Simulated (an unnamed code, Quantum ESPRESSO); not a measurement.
**Ca2SeO (invented, started as CuAu-ordered zincblende): band edges in two programs**

Aim: do two plane-wave programs agree on the gap, masses and deformation potentials of Ca2SeO (invented, started as CuAu-ordered zincblende)?

Method: DFT PBEsol, scalar-relativistic, plane waves, GBRV ultrasoft pseudopotentials, in the first sound run; inputs show where later runs differ, in Quantum ESPRESSO 7.5 and the unnamed code.

## (1) The starting structure

Symmetry: P4/mmm, No. 123, tetragonal system. The conventional cell has a = 4.569 Å, b = 4.569 Å, c = 3.948 Å, α = 90.00°, β = 90.00°, γ = 90.00°. Nearest to O lie 4 Ca at 2.28 Å. Nearest to Se lie 8 Ca at 3.02 Å. Nearest to Ca lie 2 O at 2.28 Å and 4 Se at 3.02 Å. Farther neighbours and most contacts between anions are not listed.

## (2) Ground state, Quantum ESPRESSO

The self-consistent density of the unstrained cell, on which its band runs build.

scf.in reads:

```
 &control
    calculation='scf',
    prefix='x',
    outdir='./tmp',
    pseudo_dir='./pseudo',
    tprnfor=.true.,
    tstress=.true.,
 /
 &system
    ibrav=0,
    nat=4,
    ntyp=3,
    ecutwfc=45.0,
    ecutrho=270.0,
    occupations='fixed',
    nbnd=18,
 /
 &electrons
    conv_thr=1.0d-12,
    mixing_beta=0.7,
    electron_maxstep=100,
 /
ATOMIC_SPECIES
 O      15.9990  O.upf
 Se     78.9710  Se.upf
 Ca     40.0780  Ca.upf
CELL_PARAMETERS angstrom
     4.569271636    0.000000000    0.000000000
     0.000000000    4.569271636    0.000000000
     0.000000000    0.000000000    3.947503825
ATOMIC_POSITIONS crystal
 O      0.000000000   0.000000000   0.000000000
 Se     0.500000000   0.500000000   0.500000000
 Ca     0.000000000   0.500000000   0.000000000
 Ca     0.500000000   0.000000000   1.000000000
K_POINTS automatic
 6 6 4 0 0 0
```

Started as:

```console
$ OMP_NUM_THREADS=1 mpirun -n 4 pw.x -nk 4 -in scf.in > scf.out
```

What it wrote:

```text
Program PWSCF v.7.5

     This program is part of the open-source Quantum ESPRESSO suite
     for quantum simulation of materials; please cite
         "P. Giannozzi et al., J. Phys.:Condens. Matter 21 395502 (2009);
         "P. Giannozzi et al., J. Phys.:Condens. Matter 29 465901 (2017);
         "P. Giannozzi et al., J. Chem. Phys. 152 154105 (2020);
     in publications or presentations arising from this work. More details at

     Message from routine setup:
     using ibrav=0 with symmetry is DISCOURAGED, use correct ibrav instead

     G-vector sticks info
     --------------------
     sticks:   dense  smooth     PW     G-vecs:    dense   smooth      PW
     Sum        1605    1069    325                41667    22707    3805

     Using Slab Decomposition

     bravais-lattice index     =            0
     lattice parameter (alat)  =       8.6347  a.u.
     unit-cell volume          =     556.1771 (a.u.)^3
     number of atoms/cell      =            4
     number of atomic types    =            3
     number of electrons       =        32.00
     number of Kohn-Sham states=           18
     kinetic-energy cutoff     =      45.0000  Ry
     charge density cutoff     =     270.0000  Ry
     scf convergence threshold =      1.0E-12
     mixing beta               =       0.7000
     number of iterations used =            8  plain     mixing
     Exchange-correlation= SLA  PW   PSX  PSC
                           (   1   4  10   8   0   0   0)

     celldm(1)=   8.634672  celldm(2)=   0.000000  celldm(3)=   0.000000
     celldm(4)=   0.000000  celldm(5)=   0.000000  celldm(6)=   0.000000

     crystal axes: (cart. coord. in units of alat)
               a(1) = (   1.000000   0.000000   0.000000 )
               a(2) = (   0.000000   1.000000   0.000000 )
               a(3) = (   0.000000   0.000000   0.863924 )

     reciprocal axes: (cart. coord. in units 2 pi/alat)
               b(1) = (  1.000000  0.000000  0.000000 )
               b(2) = (  0.000000  1.000000  0.000000 )
               b(3) = (  0.000000  0.000000  1.157509 )

     PseudoPot. # 1 for O  read from file:
     ./pseudo/O.upf
     Pseudo is Ultrasoft + core correction, Zval =  6.0
     Using radial grid of  737 points,  5 beta functions with:
                l(1) =   0
                l(2) =   0
                l(3) =   1
                l(4) =   1
                l(5) =   2
     Q(r) pseudized with  8 coefficients,  rinner =    0.900   0.900   0.900
                                                       0.900   0.900

     PseudoPot. # 2 for Se read from file:
     ./pseudo/Se.upf
     Pseudo is Ultrasoft + core correction, Zval =  6.0
     Using radial grid of  877 points,  6 beta functions with:
                l(1) =   0
                l(2) =   0
                l(3) =   1
                l(4) =   1
                l(5) =   2
                l(6) =   2
     Q(r) pseudized with  8 coefficients,  rinner =    1.300   1.300   1.300
                                                       1.300   1.300

     PseudoPot. # 3 for Ca read from file:
     ./pseudo/Ca.upf
     Pseudo is Ultrasoft + core correction, Zval = 10.0
     Using radial grid of  845 points,  6 beta functions with:
                l(1) =   0
                l(2) =   0
                l(3) =   1
                l(4) =   1
                l(5) =   2
                l(6) =   2
     Q(r) pseudized with  8 coefficients,  rinner =    1.500   1.500   1.500
                                                       1.500   1.500

     atomic species   valence    mass     pseudopotential
     O                 6.00    15.99900     O ( 1.00)
     Se                6.00    78.97100     Se( 1.00)
     Ca               10.00    40.07800     Ca( 1.00)

     16 Sym. Ops., with inversion, found

   Cartesian axes

     site n.     atom                  positions (alat units)
         1        O      tau(   1) = (   0.0000000   0.0000000   0.0000000  )
         2        Se     tau(   2) = (   0.5000000   0.5000000   0.4319620  )
         3        Ca     tau(   3) = (   0.0000000   0.5000000   0.0000000  )
         4        Ca     tau(   4) = (   0.5000000   0.0000000   0.8639241  )

     number of k points=    30
                       cart. coord. in units 2pi/alat
        k(    1) = (   0.0000000   0.0000000   0.0000000), wk =   0.0138889
        k(    2) = (   0.0000000   0.0000000   0.2893773), wk =   0.0277778
        k(    3) = (   0.0000000   0.0000000  -0.5787546), wk =   0.0138889
        k(    4) = (   0.0000000   0.1666667   0.0000000), wk =   0.0555556
        k(    5) = (   0.0000000   0.1666667   0.2893773), wk =   0.1111111
        k(    6) = (   0.0000000   0.1666667  -0.5787546), wk =   0.0555556
        k(    7) = (   0.0000000   0.3333333   0.0000000), wk =   0.0555556
        k(    8) = (   0.0000000   0.3333333   0.2893773), wk =   0.1111111
        k(    9) = (   0.0000000   0.3333333  -0.5787546), wk =   0.0555556
        k(   10) = (   0.0000000  -0.5000000   0.0000000), wk =   0.0277778
        k(   11) = (   0.0000000  -0.5000000   0.2893773), wk =   0.0555556
        k(   12) = (   0.0000000  -0.5000000  -0.5787546), wk =   0.0277778
        k(   13) = (   0.1666667   0.1666667   0.0000000), wk =   0.0555556
        k(   14) = (   0.1666667   0.1666667   0.2893773), wk =   0.1111111
        k(   15) = (   0.1666667   0.1666667  -0.5787546), wk =   0.0555556
        k(   16) = (   0.1666667   0.3333333   0.0000000), wk =   0.1111111
[...]
k(   23) = (   0.3333333   0.3333333   0.2893773), wk =   0.1111111
        k(   24) = (   0.3333333   0.3333333  -0.5787546), wk =   0.0555556
        k(   25) = (   0.3333333  -0.5000000   0.0000000), wk =   0.0555556
        k(   26) = (   0.3333333  -0.5000000   0.2893773), wk =   0.1111111
        k(   27) = (   0.3333333  -0.5000000  -0.5787546), wk =   0.0555556
        k(   28) = (  -0.5000000  -0.5000000   0.0000000), wk =   0.0138889
        k(   29) = (  -0.5000000  -0.5000000   0.2893773), wk =   0.0277778
        k(   30) = (  -0.5000000  -0.5000000  -0.5787546), wk =   0.0138889

     Dense  grid:    41667 G-vectors     FFT dimensions: (  45,  45,  40)

     Smooth grid:    22707 G-vectors     FFT dimensions: (  40,  40,  32)

     Check: negative core charge=   -0.000002

     Initial potential from superposition of free atoms

     starting charge      31.9896, renormalised to      32.0000
     Starting wfcs are   28 randomized atomic wfcs

     per-process dynamical memory:    60.0 Mb

     Self-consistent Calculation

     iteration #  1     ecut=    45.00 Ry     beta= 0.70
     Davidson diagonalization with overlap
[...]
iteration #  8     ecut=    45.00 Ry     beta= 0.70
     Davidson diagonalization with overlap
     ethr =  2.57E-07,  avg # of iterations =  3.9

     total energy              =    -225.74691165 Ry
     estimated scf accuracy    <       0.00000077 Ry

     iteration #  9     ecut=    45.00 Ry     beta= 0.70
     Davidson diagonalization with overlap
     ethr =  2.41E-09,  avg # of iterations =  9.2

     total energy              =    -225.74691502 Ry
     estimated scf accuracy    <       0.00000083 Ry

     iteration # 10     ecut=    45.00 Ry     beta= 0.70
     Davidson diagonalization with overlap
     ethr =  2.41E-09,  avg # of iterations =  2.1

     total energy              =    -225.74691504 Ry
     estimated scf accuracy    <       0.00000010 Ry

     iteration # 11     ecut=    45.00 Ry     beta= 0.70
     Davidson diagonalization with overlap
     ethr =  3.01E-10,  avg # of iterations =  4.1

     total energy              =    -225.74691509 Ry
     estimated scf accuracy    <       0.00000003 Ry

     iteration # 12     ecut=    45.00 Ry     beta= 0.70
     Davidson diagonalization with overlap
     ethr =  8.07E-11,  avg # of iterations =  2.7

     total energy              =    -225.74691509 Ry
     estimated scf accuracy    <          4.2E-09 Ry

     iteration # 13     ecut=    45.00 Ry     beta= 0.70
     Davidson diagonalization with overlap
     ethr =  1.32E-11,  avg # of iterations =  3.7

     total energy              =    -225.74691509 Ry
     estimated scf accuracy    <          3.5E-12 Ry

     iteration # 14     ecut=    45.00 Ry     beta= 0.70
     Davidson diagonalization with overlap
     ethr =  1.00E-13,  avg # of iterations =  7.1

     total energy              =    -225.74691509 Ry
     estimated scf accuracy    <          2.3E-11 Ry

     iteration # 15     ecut=    45.00 Ry     beta= 0.70
     Davidson diagonalization with overlap
     ethr =  1.00E-13,  avg # of iterations =  2.0

     End of self-consistent calculation

          k = 0.0000 0.0000 0.0000 (  2771 PWs)   bands (ev):

   -32.6417 -32.5293 -14.0132 -14.0132 -13.7907 -13.6720 -13.4891 -13.4891
    -9.0511  -5.5488   4.8373   4.8373   5.4087   6.0667   6.0667   6.2705
     8.0994   9.3598

          k = 0.0000 0.0000 0.2894 (  2812 PWs)   bands (ev):

   -32.6390 -32.5272 -14.0050 -14.0050 -13.8525 -13.7061 -13.4862 -13.4862
    -9.0309  -5.3025   3.7010   4.7275   4.7275   5.6361   5.8287   5.8287
     9.5296   9.6926

          k = 0.0000 0.0000-0.5788 (  2816 PWs)   bands (ev):

   -32.6362 -32.5251 -13.9967 -13.9967 -13.9129 -13.7400 -13.4832 -13.4832
    -9.0110  -5.0279   2.5622   4.5863   4.5863   5.3014   5.6834   5.6834
     9.7195  11.8976

          k = 0.0000 0.1667 0.0000 (  2833 PWs)   bands (ev):

   -32.6339 -32.5366 -14.0100 -13.9896 -13.7820 -13.6792 -13.5678 -13.5143
    -8.9101  -5.4959   4.4952   4.8771   5.3572   5.5149   5.8940   6.1088
     8.3373   9.7480

          k = 0.0000 0.1667 0.2894 (  2827 PWs)   bands (ev):

   -32.6312 -32.5344 -14.0006 -13.9815 -13.8413 -13.7144 -13.5634 -13.5112
    -8.8914  -5.2815   3.7368   4.4294   4.7708   5.3554   5.7220   5.8746
     9.7711   9.9013

          k = 0.0000 0.1667-0.5788 (  2848 PWs)   bands (ev):

   -32.6286 -32.5323 -13.9909 -13.9735 -13.8993 -13.7494 -13.5593 -13.5081
    -8.8729  -5.0458   2.6883   4.3027   4.6330   5.3511   5.5989   5.6204
     9.9199  11.5594

          k = 0.0000 0.3333 0.0000 (  2824 PWs)   bands (ev):

   -32.6129 -32.5566 -13.9862 -13.9326 -13.7588 -13.7335 -13.6993 -13.5744
    -8.6301  -5.3877   3.9265   4.6733   4.9947   5.2532   5.5603   5.8421
     8.8698  10.0545

          k = 0.0000 0.3333 0.2894 (  2842 PWs)   bands (ev):

   -32.6103 -32.5544 -13.9746 -13.9250 -13.8122 -13.7380 -13.7261 -13.5710
    -8.6145  -5.2398   3.7916   4.0146   4.7819   4.8769   5.5103   5.8495
    10.1536  10.3247

          k = 0.0000 0.3333-0.5788 (  2862 PWs)   bands (ev):

[...]
10.3700  10.9870

          k = 0.0000-0.5000 0.0000 (  2838 PWs)   bands (ev):

[...]
9.2041  10.3953

          k = 0.0000-0.5000 0.2894 (  2826 PWs)   bands (ev):

[...]
10.2870  10.7845

          k = 0.0000-0.5000-0.5788 (  2864 PWs)   bands (ev):

[...]
10.6481  10.7335

          k = 0.1667 0.1667 0.0000 (  2829 PWs)   bands (ev):

[...]
8.5627   9.9378

          k = 0.1667 0.1667 0.2894 (  2830 PWs)   bands (ev):

[...]
k = 0.1667 0.1667-0.5788 (  2846 PWs)   bands (ev):

[...]
k = 0.1667 0.3333 0.0000 (  2826 PWs)   bands (ev):

[...]
k = 0.1667 0.3333 0.2894 (  2837 PWs)   bands (ev):

[...]
k = 0.1667 0.3333-0.5788 (  2830 PWs)   bands (ev):

[...]
k = 0.1667-0.5000 0.0000 (  2808 PWs)   bands (ev):

[...]
k = 0.1667-0.5000 0.2894 (  2844 PWs)   bands (ev):

[...]
k = 0.1667-0.5000-0.5788 (  2852 PWs)   bands (ev):

[...]
k = 0.3333 0.3333 0.0000 (  2837 PWs)   bands (ev):

[...]
k = 0.3333 0.3333 0.2894 (  2846 PWs)   bands (ev):

[...]
10.1855  10.8951

          k = 0.3333 0.3333-0.5788 (  2826 PWs)   bands (ev):

[...]
10.0218  10.3932

          k = 0.3333-0.5000 0.0000 (  2826 PWs)   bands (ev):

[...]
10.1343  10.5978

          k = 0.3333-0.5000 0.2894 (  2840 PWs)   bands (ev):

[...]
10.4033  10.5731

          k = 0.3333-0.5000-0.5788 (  2840 PWs)   bands (ev):

   -32.5787 -32.5785 -14.2117 -14.1412 -13.8124 -13.8094 -13.6588 -13.3301
    -8.1227  -5.1581   3.5425   4.2273   4.2763   4.4105   4.7420   5.2543
     9.9448  10.0485

          k =-0.5000-0.5000 0.0000 (  2860 PWs)   bands (ev):

   -32.5830 -32.5830 -14.3050 -14.2304 -13.7247 -13.7247 -13.6290 -13.2887
    -8.0293  -5.1134   3.1900   3.1900   4.7474   4.7474   4.8098   5.5038
    10.6011  10.6011

          k =-0.5000-0.5000 0.2894 (  2840 PWs)   bands (ev):

   -32.5806 -32.5806 -14.2975 -14.2053 -13.7669 -13.7669 -13.6261 -13.2866
    -8.0177  -5.1449   3.5934   3.5934   4.2538   4.7560   4.7560   5.0271
    10.4465  10.4465

          k =-0.5000-0.5000-0.5788 (  2856 PWs)   bands (ev):

   -32.5782 -32.5782 -14.2900 -14.1799 -13.8085 -13.8085 -13.6233 -13.2845
    -8.0060  -5.1777   3.8098   4.1025   4.1025   4.6316   4.7293   4.7293
     9.7942   9.7942

     highest occupied, lowest unoccupied level (ev):     6.2705    8.0994

!    total energy              =    -225.74691509 Ry
     estimated scf accuracy    <          4.3E-13 Ry

     The total energy is the sum of the following terms:
     one-electron contribution =     -74.63894847 Ry
     hartree contribution      =      49.02334363 Ry
     xc contribution           =     -60.43167698 Ry
     ewald contribution        =    -139.69963327 Ry

     convergence has been achieved in  15 iterations

     Forces acting on atoms (cartesian axes, Ry/au):

     atom    1 type  1   force =     0.00000000    0.00000000    0.00000000
     atom    2 type  2   force =     0.00000000    0.00000000    0.00000000
     atom    3 type  3   force =     0.00000000    0.00000000    0.00000000
     atom    4 type  3   force =     0.00000000    0.00000000    0.00000000

     Total force =     0.000000     Total SCF correction =     0.000000

     Computing stress (Cartesian axis) and pressure

          total   stress  (Ry/bohr**3)                   (kbar)     P=       -0.07
  -0.00000004   0.00000000   0.00000000           -0.01        0.00        0.00
   0.00000000  -0.00000004   0.00000000            0.00       -0.01        0.00
   0.00000000   0.00000000  -0.00000140            0.00        0.00       -0.21

     Writing all to output data dir ./tmp/x.save/ :
     XML data file, charge density, pseudopotentials, collected wavefunctions

   JOB DONE.
```

Run time: 16 s. Hardware: 4 MPI ranks of Arm Neoverse V1, shared host; peak memory 0.11 GiB; 65 s of CPU time.

A gap read on the k-mesh alone can miss the band edges.

Numbers from this step:

```
free energy                  : -3071.4433 eV
energy per atom              : -767.8608 eV
volume per atom              : 20.60 Å³
pressure                     : -0.007667 GPa
gap on the ground-state mesh : 1.829 eV
```

At this level the gap is 1.83 eV on the k-mesh of the self-consistent run, which can miss the band edges.

(Continued in part 2 of 4.)

[Launcher and loader lines and one remark on files are left out of these logs.]

[Logs are printed without paths, hosts, clocks, repeated set-up lines and the standing remarks that a program may print on its own settings, such as how far it seeks lower states.]

[Hosts, paths, dates, database ids (printed as entryN), source tags and the programs' standing remarks are cut or masked in the printed files.]
